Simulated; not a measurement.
# Simulated STM of Au(111)-(2x1)-Sb, fcc site, part 3 of 4

What would an STM show on Au(111)-(2x1)-Sb, fcc site at several biases?

Plane-wave DFT, LDA, built-in PAW (the session's first sound run).

So far, work function, upper face (eV): step 2 (relaxation) 4.26; step 3 (images and spectra) 4.29.

**4. Another functional: hamiltonian.xc = "pbe"**

This step: plane-wave DFT, PBE, built-in PAW; Tersoff-Hamann images, but for the change named below.

The geometry is kept and the functional is PBE; other changes against the main runs: but for the change named below files.

Input file input.yaml:

```yaml
crystal:
  lattice:
    - [5.7699913345, 0.0, 0.0]
    - [1.4424978336, 2.4984795376, 0.0]
    - [0.0, 0.0, 26.3230030982]
  atoms:
    - { symbol: Au, position: [0.0, 0.0, 0.3229114842] }
    - { symbol: Au, position: [0.5, 0.0, 0.3229114842] }
    - { symbol: Au, position: [0.16666667, 0.33333333, 0.4123993398] }
    - { symbol: Au, position: [0.66666667, 0.33333333, 0.4123993398] }
    - { symbol: Au, position: [0.3322650448, 0.6693660678, 0.4994536615] }
    - { symbol: Au, position: [0.8343620526, 0.667029519, 0.5008068692] }
    - { symbol: Au, position: [-0.0107037821, 0.0133332641, 0.5905898456] }
    - { symbol: Au, position: [0.5097648619, -0.0069224819, 0.5875587714] }
    - { symbol: Sb, position: [0.2114519686, 0.2911590494, 0.6712684718] }
kpoints:
  mp_grid: { grid: [12, 24, 1] }
hamiltonian:
  xc: pbe
scf:
  occupations: { method: fermi_dirac, width: 0.05 }
  convergence: { dr2_threshold: 1.0e-09 }
  n_extra_bands: 20
efield:
  axis: 3
  dipole_correction: true
  ramp_position: 0.97
  ramp_width: 0.06
output:
  band_densities: [{ e_range: [-0.5, 0] }, { e_range: [0, 0.5] }]
  write_potential: true
  write_density: true
  volumetric_format: npy
```

The run is started by

```
$ dft run input.yaml --threads 4 --pin off --max-ram 6144MiB --backend cpu --events-out ev --progress --plain --runs-dir out
```

Numbers of over 12 decimals in the logs are rounded to 6 here.

Output:

```text
[...]
Crystal: 9 atoms, lattice volume = 379.478 Å³
Basis set: ecut = 420 eV, 7447 PW (Γ)
Bands: 104, of which v1, the nominal top of the filled ones, is band 84 counted from 1 (83 counted from 0)
Symmetry: 1 space group operations
[...]
k-points: 146 of 288 (time reversal used)
[...]
SCF iter   1: F=—  HF=-111677.675580 eV  |F-HF|=—  |Δ(HF+E_count)|=         —  Δρ=3.12e-3  dr2=1.25e0  ethr=1.77e-3  p=0.036 e·Å  D=1.72e-2 V/Å  ΔV_dip=-0.45 eV  dr2_dipole=7.07e-1  V_vac-E_F(+/−)=4.14/4.59 eV  ⟨swp⟩=7.9  Hψ=65961  notcnv=0  defer=990
[...]
SCF iter  10: F=-111677.646085 eV  HF=-111677.646085 eV  |F-HF|=4.37e-10  |Δ(HF+E_count)|=   5.41e-9  Δρ=2.75e-7  dr2=3.12e-10  ethr=1.00e-12  p=0.086 e·Å  D=4.09e-2 V/Å  ΔV_dip=-1.08 eV  dr2_dipole=1.20e-12  V_vac-E_F(+/−)=4.05/5.12 eV  ⟨swp⟩=16.5  Hψ=67254  notcnv=0
SCF 1 converged in 10 iterations: F = -111677.646085 eV  dr2 = 3.12e-10
[...]
SCF converged after 10 iterations
Free energy (F): -111677.646085 eV
[...]
Internal energy: -111677.621440 eV  (E = F + TS)
E sigma→0 (E₀):  -111677.633762 eV
Entropy (-TS):   -0.024645 eV (-2.738 meV/atom)
Fermi energy:    5.630960 eV
Dipole field:    D = 0.040889 V/Å  (p = 0.085749 e·Å, saw-weighted, corrected)
Work function:   Φ+ = 4.0458 eV   Φ− = 5.1221 eV
[...]
--- Band table (eV; the first three rows and the last of 146) ---
  k-point 0: bands = [... 80 lower, 3.8294, 4.1408, 4.4649, 4.9972, 5.5358, 6.1377, 6.6004, 6.9792, ... 16 higher]
  k-point 1: bands = [... 80 lower, 3.7746, 4.0255, 4.5049, 5.1160, 5.5892, 6.0852, 6.6440, 7.3428, ... 16 higher]
  k-point 2: bands = [... 80 lower, 3.8480, 3.9836, 4.5347, 5.3263, 5.7351, 6.1105, 6.9709, 7.9295, ... 16 higher]
  k-point 145: bands = [... 80 lower, 5.4317, 5.8156, 6.1000, 6.5331, 7.2017, 7.4027, 8.5523, 9.1252, ... 16 higher]
--- Band densities, each state counted as filled ---
  window                                       electrons  max residual (eV)  cut levels
  e_range: [-0.5, 0]                            1.486111             3.3e-6           0
  e_range: [0, 0.5]                             1.597222             5.2e-5           0
```

It took 6.9 min on 4 threads of Arm Neoverse N1, shared host; peak memory 5.3 GiB.

This step gave:

```yaml
energy_at_zero_smearing: -111677.6338 eV
work_function_upper_face: 4.046 eV
work_function_lower_face: 5.122 eV
dipole_along_the_normal: 0.08575 e·Å
decay_constant_at_minus_0p5_v: 1.205 Å⁻¹
decay_constant_at_plus_0p5_v: 1.111 Å⁻¹
step_between_the_vacuum_levels: -1.076 eV
```

Tip height over the top atom over a1 and a2. Constant current at the density 2.456e-05 e/Å^3, sample bias -0.5 V.

Values in Å, 12 rows by 16 columns, each cell a mean:
```
3.51 3.55 3.58 3.60 3.61 3.61 3.58 3.54 3.46 3.38 3.30 3.25 3.26 3.32 3.39 3.45
3.53 3.56 3.58 3.59 3.59 3.58 3.55 3.51 3.44 3.37 3.30 3.26 3.28 3.34 3.42 3.48
3.56 3.58 3.59 3.58 3.57 3.55 3.52 3.49 3.42 3.35 3.29 3.26 3.29 3.36 3.44 3.51
3.59 3.62 3.62 3.61 3.57 3.54 3.50 3.46 3.39 3.33 3.27 3.24 3.29 3.37 3.46 3.53
3.61 3.64 3.65 3.63 3.60 3.55 3.50 3.44 3.36 3.30 3.24 3.22 3.27 3.36 3.46 3.54
3.62 3.66 3.67 3.66 3.63 3.57 3.51 3.44 3.35 3.28 3.21 3.19 3.25 3.35 3.45 3.54
3.62 3.67 3.69 3.69 3.66 3.61 3.54 3.46 3.36 3.27 3.19 3.16 3.22 3.32 3.43 3.53
3.60 3.66 3.69 3.70 3.68 3.63 3.57 3.49 3.38 3.27 3.19 3.15 3.19 3.29 3.40 3.51
3.58 3.64 3.68 3.70 3.69 3.65 3.60 3.52 3.40 3.30 3.20 3.15 3.18 3.27 3.37 3.48
3.55 3.61 3.66 3.69 3.69 3.66 3.61 3.54 3.43 3.33 3.23 3.17 3.18 3.26 3.35 3.45
3.52 3.59 3.63 3.66 3.67 3.65 3.61 3.55 3.45 3.35 3.26 3.20 3.20 3.27 3.35 3.43
3.51 3.56 3.60 3.63 3.65 3.64 3.61 3.55 3.46 3.37 3.28 3.22 3.23 3.29 3.36 3.43
```
Columns: a1 from 0 to 0.95; rows upwards: a2 from 0 to 0.95.

Tip height over the top atom over a1 and a2. Constant current at the density 4.846e-05 e/Å^3, sample bias +0.5 V.

Ten even steps from '_' (3.12 Å) to '@' (3.72 Å):
```
**####%%%%%%%%%%##**++--::......::--==++
**####%%%%%%%%####**++--::......::--++++
######%%%%%%%%##****==--::....::--==++**
####%%%%%%%%####**++==--::....::--==++**
##%%%%%%%%%%####**++==--::....::--==++**
##%%%%%%%%%%####**++==--::....::--==**##
%%%%%%%%%%%%####**++==--......::--==**##
%%%%@@@@@@%%####**++==::........--==**##
%%@@@@@@@@%%%%##**++--::..____..--==**##
%%@@@@@@@@@@%%##**++--::..____..::==**##
%%@@@@@@@@@@%%##**++--::..____..::==++##
%%@@@@@@@@@@%%##**++==::..______::--++##
%%@@@@@@@@@@@@%%**++==::..______..--++**
##%%@@@@@@@@@@%%##++==::..______..--++**
##%%@@@@@@@@@@%%##**==--..______..--==**
##%%@@@@@@@@@@%%##**==--..______..::==++
**%%%%@@@@@@@@%%##**==--::______..::==++
**##%%@@@@@@@@%%##**++--::..____..::==++
**##%%%%@@@@%%%%##**++--::..__....--==++
**##%%%%%%@@%%%%##**++--::......::--==++
```
Columns: a1 from 0 to 0.95; rows upwards: a2 from 0 to 0.95.

The work function comes to 4.05 eV, -0.25 eV from the first level.

**5. Another functional: hamiltonian.xc = "rpbe"**

This step: plane-wave DFT, RPBE, built-in PAW; Tersoff-Hamann images, but for the change named below.

The geometry is kept and the functional is RPBE; other changes against the main runs: but for the change named below files.

input.yaml, as its differences from that of step 4:

```diff
@@ -18,3 +18,3 @@
 hamiltonian:
-  xc: pbe
+  xc: rpbe
 scf:
```

Output:

```text
[...]
Crystal: 9 atoms, lattice volume = 379.478 Å³
Basis set: ecut = 420 eV, 7447 PW (Γ)
Bands: 104, of which v1, the nominal top of the filled ones, is band 84 counted from 1 (83 counted from 0)
Symmetry: 1 space group operations
[...]
k-points: 146 of 288 (time reversal used)
[...]
SCF iter   1: F=—  HF=-111799.609845 eV  |F-HF|=—  |Δ(HF+E_count)|=         —  Δρ=3.90e-3  dr2=1.22e0  ethr=1.77e-3  p=0.036 e·Å  D=1.72e-2 V/Å  ΔV_dip=-0.45 eV  dr2_dipole=6.90e-1  V_vac-E_F(+/−)=4.04/4.50 eV  ⟨swp⟩=7.7  Hψ=64524  notcnv=0  defer=1008
[...]
SCF iter  10: F=-111799.582185 eV  HF=-111799.582185 eV  |F-HF|=4.80e-10  |Δ(HF+E_count)|=   4.57e-9  Δρ=3.18e-7  dr2=4.81e-10  ethr=1.00e-12  p=0.079 e·Å  D=3.77e-2 V/Å  ΔV_dip=-0.99 eV  dr2_dipole=4.14e-12  V_vac-E_F(+/−)=3.95/4.94 eV  ⟨swp⟩=15.4  Hψ=77977  notcnv=0
SCF 1 converged in 10 iterations: F = -111799.582185 eV  dr2 = 4.81e-10
[...]
SCF converged after 10 iterations
Free energy (F): -111799.582185 eV
[...]
Internal energy: -111799.557809 eV  (E = F + TS)
E sigma→0 (E₀):  -111799.569997 eV
Entropy (-TS):   -0.024376 eV (-2.708 meV/atom)
Fermi energy:    5.760062 eV
Dipole field:    D = 0.037673 V/Å  (p = 0.079004 e·Å, saw-weighted, corrected)
Work function:   Φ+ = 3.9481 eV   Φ− = 4.9397 eV
[...]
--- Band table (eV; the first three rows and the last of 146) ---
  k-point 0: bands = [... 80 lower, 3.9329, 4.2419, 4.5859, 5.1378, 5.6771, 6.2820, 6.7359, 7.1181, ... 16 higher]
  k-point 1: bands = [... 80 lower, 3.8786, 4.1286, 4.6231, 5.2537, 5.7270, 6.2246, 6.7856, 7.4806, ... 16 higher]
  k-point 2: bands = [... 80 lower, 3.9531, 4.1013, 4.6523, 5.4575, 5.8674, 6.2472, 7.1135, 8.0686, ... 16 higher]
  k-point 145: bands = [... 80 lower, 5.5544, 5.9393, 6.2279, 6.6590, 7.3283, 7.5382, 8.6902, 9.2682, ... 16 higher]
--- Band densities, each state counted as filled ---
  window                                       electrons  max residual (eV)  cut levels
  e_range: [-0.5, 0]                            1.444444             3.7e-6           0
  e_range: [0, 0.5]                             1.597222             3.0e-4           0
```

Wall time 7.2 min (4 threads); peak memory 5.3 GiB; 29 min of CPU time.

Numbers from this step:

- energy at zero smearing: -111799.5700 eV
- work function, upper face: 3.948 eV
- work function, lower face: 4.940 eV
- dipole along the normal: 0.07900 e·Å
- decay constant at -0.5 V: 1.184 Å⁻¹
- decay constant at +0.5 V: 1.090 Å⁻¹
- step between the vacuum levels: -0.9916 eV

Tip height over the top atom over a1 and a2. Constant current at the density 2.639e-05 e/Å^3, sample bias -0.5 V.

Ten even steps from '_' (3.15 Å) to '@' (3.71 Å):
```
**######%%%%%%%%##**++==--::....::--==++
**########%%%%####**++==--::..::--==++++
**##############****++==--::::::--==++**
################****++==--::::::--==++**
####%%%%######****++==--::::::::--==++**
##%%%%%%%%####**++++==--::::..::--==**##
%%%%%%%%%%####**++++==--::....::--++**##
%%%%@@@@%%%%##**++==--::::....::--==**##
%%@@@@@@@@%%##**++==--::........--==**##
%%@@@@@@@@%%%%##**==--::..____..--==**##
%%@@@@@@@@@@%%##**++--::..____..::==++##
%%@@@@@@@@@@%%##**++--::..______::==++##
%%@@@@@@@@@@@@%%##++==::..______::--++**
##%%@@@@@@@@@@%%##**==::..______..--++**
##%%@@@@@@@@@@%%##**==--..______..--==**
##%%@@@@@@@@@@%%##**++--::______..::==++
**##%%@@@@@@@@%%##**++--::..____..::==++
**##%%%%@@@@@@%%%%**++==::..__....::==++
**##%%%%%%@@@@%%####++==--......::--==++
**####%%%%%%%%%%##**++==--::....::--==++
```
Columns: a1 from 0 to 0.95; rows upwards: a2 from 0 to 0.95.

Tip height over the top atom over a1 and a2. Constant current at the density 5.421e-05 e/Å^3, sample bias +0.5 V.

Values in Å, 12 rows by 16 columns, each cell a mean:
```
3.53 3.58 3.61 3.63 3.64 3.62 3.57 3.51 3.41 3.32 3.24 3.21 3.24 3.31 3.39 3.46
3.55 3.58 3.61 3.62 3.62 3.59 3.55 3.49 3.40 3.32 3.25 3.22 3.26 3.34 3.42 3.49
3.58 3.61 3.62 3.62 3.61 3.58 3.53 3.47 3.39 3.30 3.24 3.22 3.27 3.36 3.44 3.52
3.61 3.64 3.65 3.64 3.61 3.57 3.52 3.45 3.36 3.28 3.22 3.21 3.27 3.36 3.46 3.54
3.63 3.66 3.67 3.66 3.62 3.58 3.52 3.44 3.35 3.27 3.20 3.19 3.25 3.36 3.46 3.55
3.64 3.68 3.69 3.68 3.65 3.59 3.52 3.44 3.34 3.25 3.18 3.16 3.23 3.34 3.45 3.55
3.63 3.68 3.71 3.71 3.67 3.62 3.54 3.46 3.34 3.24 3.17 3.14 3.20 3.31 3.43 3.54
3.62 3.68 3.71 3.71 3.69 3.64 3.57 3.48 3.35 3.25 3.17 3.13 3.18 3.28 3.40 3.51
3.59 3.66 3.70 3.71 3.69 3.65 3.58 3.49 3.37 3.26 3.17 3.13 3.16 3.25 3.37 3.48
3.56 3.63 3.68 3.70 3.69 3.66 3.60 3.51 3.39 3.29 3.19 3.14 3.17 3.24 3.35 3.45
3.54 3.61 3.66 3.68 3.68 3.65 3.60 3.52 3.41 3.30 3.21 3.17 3.18 3.25 3.34 3.44
3.52 3.59 3.63 3.66 3.66 3.64 3.59 3.52 3.41 3.32 3.23 3.19 3.21 3.28 3.36 3.44
```
Columns: a1 from 0 to 0.95; rows upwards: a2 from 0 to 0.95.

The work function comes to 3.95 eV, -0.34 eV from the first level.

**6. A changed input**

This step: plane-wave DFT, LDA, built-in PAW; Tersoff-Hamann images.

A run with a changed input: it repeats the earlier run that gave the images with kpoints.mp_grid.grid from [12, 24, 1] to [3, 6, 1]; its output block differs too.

input.yaml, as its differences from that of step 5:

```diff
@@ -16,5 +16,5 @@
 kpoints:
-  mp_grid: { grid: [12, 24, 1] }
+  mp_grid: { grid: [3, 6, 1] }
 hamiltonian:
-  xc: rpbe
+  xc: lda
 scf:
```

Output:

```text
[...]
Crystal: 9 atoms, lattice volume = 379.478 Å³
Basis set: ecut = 420 eV, 7447 PW (Γ)
Bands: 104, of which v1, the nominal top of the filled ones, is band 84 counted from 1 (83 counted from 0)
Symmetry: 1 space group operations
[...]
k-points: 10 of 18 (time reversal used)
[...]
SCF iter   1: F=—  HF=-109253.493133 eV  |F-HF|=—  |Δ(HF+E_count)|=         —  Δρ=5.99e-3  dr2=3.87e-1  ethr=1.77e-3  p=0.036 e·Å  D=1.72e-2 V/Å  ΔV_dip=-0.45 eV  dr2_dipole=1.82e-1  V_vac-E_F(+/−)=4.50/4.95 eV  ⟨swp⟩=7.8  Hψ=4503  notcnv=0  defer=80
[...]
SCF iter  11: F=-109253.462101 eV  HF=-109253.462101 eV  |F-HF|=7.28e-11  |Δ(HF+E_count)|=  6.98e-10  Δρ=2.27e-7  dr2=3.98e-10  ethr=1.00e-12  p=0.093 e·Å  D=4.45e-2 V/Å  ΔV_dip=-1.17 eV  dr2_dipole=7.35e-12  V_vac-E_F(+/−)=4.33/5.50 eV  ⟨swp⟩=16.6  Hψ=4647  notcnv=0
SCF 1 converged in 11 iterations: F = -109253.462101 eV  dr2 = 3.98e-10
[...]
SCF converged after 11 iterations
Free energy (F): -109253.462101 eV
[...]
Internal energy: -109253.430590 eV  (E = F + TS)
E sigma→0 (E₀):  -109253.446345 eV
Entropy (-TS):   -0.031512 eV (-3.501 meV/atom)
Fermi energy:    5.267697 eV
Dipole field:    D = 0.044449 V/Å  (p = 0.093215 e·Å, saw-weighted, corrected)
Work function:   Φ+ = 4.3315 eV   Φ− = 5.5015 eV
[...]
--- Band table (eV; the first three rows and the last of 10) ---
  k-point 0: bands = [... 80 lower, 3.5344, 3.6497, 4.1607, 4.5988, 5.1594, 5.7634, 6.2464, 6.5093, ... 16 higher]
  k-point 1: bands = [... 80 lower, 3.4981, 4.3172, 4.4109, 5.1393, 5.7248, 6.4130, 7.2182, 8.3043, ... 16 higher]
  k-point 2: bands = [... 80 lower, 3.9716, 4.4855, 4.7381, 5.2127, 5.8649, 6.3130, 7.3890, 8.2518, ... 16 higher]
  k-point 9: bands = [... 80 lower, 3.1011, 3.1083, 3.4954, 3.9779, 5.0309, 5.7618, 6.8310, 7.8988, ... 16 higher]
--- Band densities, each state counted as filled ---
  window                                       electrons  max residual (eV)  cut levels
  e_range: [-0.5, 0]                            1.777778             2.9e-6           0
  e_range: [0, 0.5]                             1.777778             1.6e-4           0
```

Run time: 29 s. Hardware: 4 threads; peak memory 1.3 GiB; 1.9 min of CPU time.

```tsv
quantity	this run	earlier run	difference
work function, upper face (eV)	4.331	4.292	0.040
work function, lower face (eV)	5.501	5.543	-0.041
dipole along the normal (e·Å)	0.09321	0.09965	-0.0064
decay constant at -0.5 V (Å⁻¹)	1.238	1.244	-0.0059
corrugation at -0.5 V, setpoint from 3.5 Å (Å)	0.2997	0.5390	-0.24
decay constant at +0.5 V (Å⁻¹)	1.159	1.152	0.0070
corrugation at +0.5 V, setpoint from 3.5 Å (Å)	0.5296	0.5673	-0.038
```

What moves beyond 0.01 in its unit (for the dipole 0.5 % and 5e-5 e·Å, for corrugations under 0.1 Å a tenth of their size): corrugation at -0.5 V, setpoint from 3.5 Å (-0.239 Å), dipole along the normal (-0.00643 e·Å), work function, lower face (-0.0411 eV), work function, upper face (+0.0396 eV) and corrugation at +0.5 V, setpoint from 3.5 Å (-0.0377 Å).

The change shows in the results, which are not taken further.

(Part 3 of 4 ends here.)

[Logs are printed without paths, hosts, clocks, repeated set-up lines and the standing remarks that a program may print on its own settings, such as how far it seeks lower states.]

[Hosts, paths, dates, database ids (printed as entryN), source tags and the programs' standing remarks are cut or masked in the printed files.]
